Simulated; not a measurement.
# TlSbS3 (model cell, started as cubic perovskite with Sb in the octahedra), mode at q = (0, -0.5, -0.5) of 143.2i cm⁻¹, pattern of space group no. 51: energy from the parent against largest atomic shift, fitted and tested on a withheld row

System: TlSbS3 (model cell, started as cubic perovskite with Sb in the octahedra), mode at q = (0, -0.5, -0.5) of 143.2i cm⁻¹, pattern of space group no. 51, 2 Tl, 2 Sb and 6 S in the cell. Cell as run: a = 4.956, b = 7.009, c = 7.009 Å, angles 90.0, 90.0, 90.0°, 10 atoms. From the study “What TlSbS3 (model cell, started as cubic perovskite with Sb in the octahedra) distorts into”.

Method: DFT LDA, scalar-relativistic, plane waves, PAW; PAW set soft_1. Settings shared by all rows: cutoff 420 eV, Methfessel-Paxton occupations, smearing width 0.2 eV. Each path keeps the symmetry of its pattern, so a lower phase may lie along a pattern not tried. Spin-orbit coupling is left out, which can matter for the heavy elements here. The starting cell was built on a prototype and not taken from a measurement, so the phase need not exist.

Computed values, one withheld:

```csv
largest atomic shift (Å),energy from the parent (meV/atom)
0,0.00
0.04,-0.42
0.08,-1.62
0.14,-4.61
0.22,-10.09
0.32,?
0.45,-26.01
0.6,-23.20
```

Q: Fit the rows given and predict the energy from the parent at largest atomic shift = 0.32 Å.

**Law.** Measured from the parent, where it is zero, the energy is expanded in even powers of the amplitude, as for a mode whose two signs are alike. In symbols, E = c2 u² + c4 u⁴ + c6 u⁶, with energy from the parent in meV/atom.

**Fit.** Least squares on 6 rows gives c2 = -240.235, c4 = 634.458 and c6 = -406.001.

```csv
largest atomic shift (Å),computed,fit,computed − fit
0.04,-0.42,-0.383,-0.037
0.08,-1.62,-1.512,-0.108
0.14,-4.61,-4.468,-0.142
0.22,-10.09,-10.187,0.097
0.45,-26.01,-26.002,-0.008
0.6,-23.20,-23.201,0.001
```

The quadratic term is negative, so the parent is unstable along this mode; the fit's minimum lies at u = 0.499 Å, 26.7 meV/atom down.

**Prediction.** At largest atomic shift = 0.32 Å the law predicts -18.383 meV/atom. The computed value is -18.00 meV/atom, 0.383 above the prediction (2.1 % of it). The row lies between fitted rows, so this is an interpolation. The miss is 4.5 times the rms residual of the fit, 0.084.

Measured cost of this study's runs, whether or not they are used above (LDA, TlSbS3, cutoff 420 eV), all on 4 threads of Arm Neoverse V1, shared host:

| run | atoms | k-mesh | q-mesh | runs | wall time |
| --- | --- | --- | --- | --- | --- |
| SCF | 5 | 4×4×4 | – | 1 | 1.3 s |
| cell relaxation | 5 | 8×8×8 | – | 3 | 5.1 to 9.7 s each |
| SCF | 5 | 8×8×8 | – | 1 | 14 s |
| DFPT phonons | 5 | 8×8×8 | – | 1 | 55 s |
| DFPT phonons | 5 | 8×8×8 | 2×2×2 | 1 | 4.2 min |
| SCF | 10 | 8×6×6 | – | 9 | 13 to 22 s each |

[Logs are printed without paths, hosts, clocks, repeated set-up lines and the standing remarks that a program may print on its own settings, such as how far it seeks lower states.]

[Hosts, paths, dates, database ids (printed as entryN), source tags and the programs' standing remarks are cut or masked in the printed files.]
